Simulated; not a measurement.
# Photoemission of amorphous In2O3

Wanted: XPS lines and valence band of amorphous In2O3, from a random start taken through short hot and cool dynamics. Spin–orbit coupling is left out of the bands throughout.

Method: DFT, PBEsol, plane-wave PAW, scalar-relativistic; PAW set soft_1.

### Step 1. Starting point

The cell holds 40 atoms: 16 In and 24 O. Cell: a = 8.322 Å, b = 8.322 Å, c = 8.322 Å, α = 90.0°, β = 90.0°, γ = 90.0°. How the cell was made: glass; density 6.4 g/cm³; hottest run set to 3000 K; random start, relaxed, three short dynamics runs, relaxed.

### Step 2. Relaxation

Random starting positions are first pushed apart, with loose settings.

Input file input.yaml:

```yaml
crystal:
  lattice:
    - [8.3217267106, 0.0, 0.0]
    - [0.0, 8.3217267106, 0.0]
    - [0.0, 0.0, 8.3217267106]
  atoms:
    - { symbol: In, position: [0.6250954666, 0.897213801, 0.7756856902] }
    - { symbol: In, position: [0.22520719, 0.3001662849, 0.8735534454] }
    - { symbol: In, position: [0.0052653046, 0.8212284184, 0.7970694288] }
    - { symbol: In, position: [0.4679349528, 0.3030324268, 0.2784256121] }
    - { symbol: In, position: [0.0356802788, 0.5148888203, 0.4662060253] }
    - { symbol: In, position: [0.5077722363, 0.8713393767, 0.361264059] }
    - { symbol: In, position: [0.8740770261, 0.6622147383, 0.1316158158] }
    - { symbol: In, position: [0.344210667, 0.5902909823, 0.6836843733] }
    - { symbol: In, position: [0.0302888339, 0.0202155734, 0.252768678] }
    - { symbol: In, position: [0.3153508144, 0.5999746985, 0.0663982185] }
    - { symbol: In, position: [0.5966428374, 0.3294341129, 0.9366431567] }
    - { symbol: In, position: [0.774679598, 0.176141908, 0.459953667] }
    - { symbol: In, position: [0.7096891834, 0.5618262397, 0.621459175] }
    - { symbol: In, position: [0.2673108204, 0.0484573649, 0.5863281075] }
    - { symbol: In, position: [0.3029195934, 0.9608972835, 0.9888655668] }
    - { symbol: In, position: [0.0536261742, 0.1137134251, 0.9222783078] }
    - { symbol: O, position: [0.6264239915, 0.1148589023, 0.0687144317] }
    - { symbol: O, position: [0.4340569279, 0.3651818453, 0.6433806302] }
    - { symbol: O, position: [0.6700029195, 0.3959963391, 0.2619319576] }
    - { symbol: O, position: [0.2824128999, 0.2646621265, 0.4247158639] }
    - { symbol: O, position: [0.9826301121, 0.9632428879, 0.6287240184] }
    - { symbol: O, position: [0.5418435636, 0.6586468025, 0.1889982947] }
    - { symbol: O, position: [0.5699835457, 0.8802155695, 0.1148975913] }
    - { symbol: O, position: [0.9205743175, 0.4379105708, 0.9930012799] }
    - { symbol: O, position: [0.9367706981, 0.8387552511, 0.4206446365] }
    - { symbol: O, position: [0.0337083156, 0.3620549441, 0.2025615904] }
    - { symbol: O, position: [0.8715686156, 0.0147519362, 0.0018441708] }
    - { symbol: O, position: [0.5695888566, 0.6900680646, 0.8541221478] }
    - { symbol: O, position: [0.8332844191, 0.9264290556, 0.5396886222] }
    - { symbol: O, position: [0.1260742162, 0.3043099826, 0.3686775826] }
    - { symbol: O, position: [0.2620745515, 0.4558735083, 0.2582425517] }
    - { symbol: O, position: [0.7331870651, 0.7435645063, 0.2947509916] }
    - { symbol: O, position: [0.5013148011, 0.0227797896, 0.595183684] }
    - { symbol: O, position: [0.8336156336, 0.1409606069, 0.1728048841] }
    - { symbol: O, position: [0.5094897553, 0.8258845029, 0.5790696347] }
    - { symbol: O, position: [0.9821556744, 0.1269182051, 0.5244840179] }
    - { symbol: O, position: [0.4315378133, 0.2029286065, 0.5082814389] }
    - { symbol: O, position: [0.0679969201, 0.7312656344, 0.2521065641] }
    - { symbol: O, position: [0.1765807011, 0.6876348827, 0.8114886269] }
    - { symbol: O, position: [0.241088696, 0.2984295496, 0.1804440227] }
kpoints:
  mp_grid: { grid: [1, 1, 1] }
scf:
  occupations: { method: fermi_dirac, width: 0.1 }
  n_extra_bands: 26
hamiltonian:
  xc: pbesol
  pseudopotentials: { kind: paw, paw: { folder: soft_1 }, xc_functional: pbe }
output:
  forces: true
basis:
  ecutwfc: 320
relax:
  f_tol: 0.2
  max_steps: 25
```

Run with:

```
$ dft run input.yaml --threads 8 --pin off --max-ram 23552MiB --backend cpu --events-out ev --progress --plain --runs-dir out
```

Numbers of over 12 decimals in the logs are rounded to 6 here.

Log:

```text
Warning: basis.ecutwfc = 320 eV is below the records' recommended 420 eV, and the density's cutoff is lower with it unless basis.ecutrho_ratio is high enough to keep the records' density cutoff: compare with a run at a higher cutoff
scf.n_extra_bands = 26 over 176 filled bands (N_el = 352.0): the run solves 202 bands
Engine: dft, aarch64-unknown-linux-gnu
Pseudopotentials: kind: paw
Pseudopotential: In, paw, valence charge 13, recommended cutoff 420 eV (normal), soft_1/In.paw
Pseudopotential: O, paw, valence charge 6, recommended cutoff 420 eV (normal), soft_1/O.paw
Functional definition: PBEsol
  exchange = pbesol_x
  correlation = pbesol_c
Crystal: 40 atoms, lattice volume = 576.289 Å³
Basis set: ecut = 320 eV, 7497 PW (Γ), exchange–correlation on 100×100×100 points (8 copies of the dense FFT grid, shifted against one another)
Bands: 202, of which v1, the nominal top of the filled ones, is band 176 counted from 1 (175 counted from 0)
Symmetry: 1 space group operations
Space group: P1 (ITA 1), of the structure as read, at distance tolerance 8.3e-5 Å
k-points: 1
Non-local potential: In, projectors of the file, l = 0: 2, l = 1: 2, l = 2: 2, l = 3: 1
Non-local potential: O, projectors of the file, l = 0: 2, l = 1: 2, l = 2: 1
PAW form: soft (Blöchl's): semilocal exchange-correlation on the pseudo side does not see the compensation charge
PAW frozen core: In, regenerated for the run's functional, and the local potential with it (the file was generated under x = pbe(κ = 0.804, μ = 0.219515), c = pbe(β = 0.066725))
PAW frozen core: O, regenerated for the run's functional, and the local potential with it (the file was generated under x = pbe(κ = 0.804, μ = 0.219515), c = pbe(β = 0.066725))
PAW one-centre angular grid: In, 590 points (default); XC on 64 Gauss nodes
PAW one-centre angular grid: O, 110 points (default); XC on 64 Gauss nodes
Initial density: superposition of atomic densities (chi_scale 0.1, normalization cell, long waves 54 % of neutral atoms (reshape's long-wave potential 1.54 eV rms, cloud 2.08 Å wide))
Initial wavefunctions: pseudopotential atomic-orbital guess
Functional: x = pbesol(κ = 0.804, μ = 0.123457), c = pbesol(β = 0.046)
SCF iter   1: F=—  HF=-101848.084585 eV  |F-HF|=—  |Δ(HF+E_count)|=         —  Δρ=1.96e-1  dr2=6.37e2  ethr=3.10e-3  ⟨swp⟩=8.0  Hψ=902  notcnv=0
preconditioner: auto → LDOS  [metal: Δε(μ)=0.139 eV  Ē_g=14.194 eV  σ=0.100 eV  W_gap=0.34  n_scr=170 (ndim 8)  ℏωp=29.0 eV  f_vac=0.015  D(μ)=14.49/eV (n_scr^D=80)  β→1.0]
SCF iter   2: F=—  HF=-101815.538846 eV  |F-HF|=—  |Δ(HF+E_count)|=    3.25e1  Δρ=1.65e-1  dr2=2.33e2  ethr=3.10e-3  ⟨swp⟩=14.0  Hψ=976  notcnv=0  defer=1
SCF iter   3: F=—  HF=-101786.635186 eV  |F-HF|=—  |Δ(HF+E_count)|=    2.89e1  Δρ=4.89e-2  dr2=2.35e1  ethr=3.10e-3  ⟨swp⟩=4.0  Hψ=456  notcnv=0  defer=3
[...]
relax step   5: F+E_penalty+E_count = -101814.55121408 eV  Δ(F+E_penalty+E_count) = -4.544e0 eV  max|allowed force component| = 2.254e0 eV/Å  Δτ_max = 0.1959 Å  (8 SCF iters, dr2 threshold 1.00e-4 eV, accepted)
relax step  10: F+E_penalty+E_count = -101830.03233799 eV  Δ(F+E_penalty+E_count) = -2.579e0 eV  max|allowed force component| = 9.757e-1 eV/Å  Δτ_max = 0.1944 Å  (11 SCF iters, dr2 threshold 1.00e-4 eV, accepted)
relax step  15: F+E_penalty+E_count = -101837.69666514 eV  Δ(F+E_penalty+E_count) = -9.684e-1 eV  max|allowed force component| = 4.714e-1 eV/Å  Δτ_max = 0.1960 Å  (7 SCF iters, dr2 threshold 1.00e-4 eV, accepted)
relax step  20: F+E_penalty+E_count = -101841.26572426 eV  Δ(F+E_penalty+E_count) = -6.030e-1 eV  max|allowed force component| = 9.933e-1 eV/Å  Δτ_max = 0.2000 Å  (8 SCF iters, dr2 threshold 1.00e-4 eV, accepted)
relax step  25: F+E_penalty+E_count = -101843.22710332 eV  Δ(F+E_penalty+E_count) = -2.369e-1 eV  max|allowed force component| = 8.490e-1 eV/Å  Δτ_max = 0.1905 Å  (11 SCF iters, accepted)
Step failed. What follows is not a result of the run: it is the report of the last solve that finished, which converged after 11 SCF iterations.
Free energy (F): -101843.227103 eV
Harris-Foulkes:  -101843.227103 eV  (|F-HF|=2.91e-8)
Internal energy: -101843.084571 eV  (E = F + TS)
E sigma→0 (E₀):  -101843.155837 eV
Entropy (-TS):   -0.142532 eV (-3.563 meV/atom)
Fermi energy:    9.508875 eV
--- Per-component energies (eV) ---
  E_band       = -526.364303
  E_kinetic    = 7564.679069
  E_local      = -25680.619465  (includes V_loc(G=0)·N_el)
  E_nonlocal   = 6501.699215
  E_hartree    = 10084.273282
  E_xc         = -3950.740960
  E_vxc        = -3597.130988  (∫ρ·V_xc dr)
  E_paw        = -69980.389641  (= ΣΔE_a)
  E_vpaw       = -5483.604690  (= ΣTr[D̂ρ^β])
  E_aug_tail   = 0.066422  (compensation charges beyond the density's cutoff)
  E_ewald      = -26386.673860
  E_core_change = 4.621366  (= ΣΔE_core)
  E_smearing   = -0.142532  (= −TS)
  E_closure    = 0.000000  (closes the sum)
  Σ components = -101843.227103   (vs F -101843.227103, Δ=0.00e0)
--- Forces (eV/Å), atoms counted from 1 ---
  atom   1  In    -0.01286981    -0.06372297    -0.09388154
  atom   2  In     0.00220680     0.07802878     0.28796061
  atom   3  In     0.09604305    -0.07111750     0.03870693
  atom   4  In    -0.02524004    -0.08722250    -0.08654410
  atom   5  In    -0.12675517     0.03808518     0.24314482
  atom   6  In    -0.07167582     0.06132403    -0.07053320
  atom   7  In     0.03189597    -0.15419572    -0.28343084
  atom   8  In    -0.08985624    -0.01134773    -0.09205008
[...]
atom  37  O     -0.15299939    -0.28567157    -0.14248156
  atom  38  O     -0.15608980     0.04376307     0.09149504
  atom  39  O     -0.11542130     0.10113589     0.00174356
  atom  40  O     -0.60717623    -0.84904157    -0.79348733
  max |Σ_I F_I| component: 4.18e-5 eV/Å
--- Band table (eV) ---
  k-point 0: bands = [... 172 lower, 7.9425, 8.1251, 8.4390, 9.3039, 9.7141, 10.3302, 10.5059, 10.8703, ... 22 higher]
End of that report.
Error: geometry relaxation did not converge after 25 steps: max|allowed force component| = 8.49e-1 eV/Å (threshold 2.0e-1). Raise `relax.max_steps` over both its present limit and 25, loosen `relax.f_tol`, or start from a geometry closer to equilibrium. Where this run's directory can be resumed (`checkpoint.write`), a resume goes on for up to `relax.max_steps` more
```

Wall time 34 s (8 threads of Arm Neoverse V2, shared host); peak memory 0.55 GiB.

No converged result was reached; the numbers in the log don't describe the system.

The program's message: “Error: geometry relaxation did not converge after 25 steps: max|allowed force component| = 8.49e-1 eV/Å (threshold 2.0e-1). Raise `relax.max_steps` over both its present limit and 25, loosen `relax.f_ …”

(Continued in part 2 of 7.)

[Logs are printed without paths, hosts, clocks, repeated set-up lines and the standing remarks that a program may print on its own settings, such as how far it seeks lower states.]

[Hosts, paths, dates, database ids (printed as entryN), source tags and the programs' standing remarks are cut or masked in the printed files.]

[Maps of the electrostatic potential energy from the program leave out the sawtooth potential of an applied field or a dipole correction, so their vacuum need not be flat; work functions include it.]
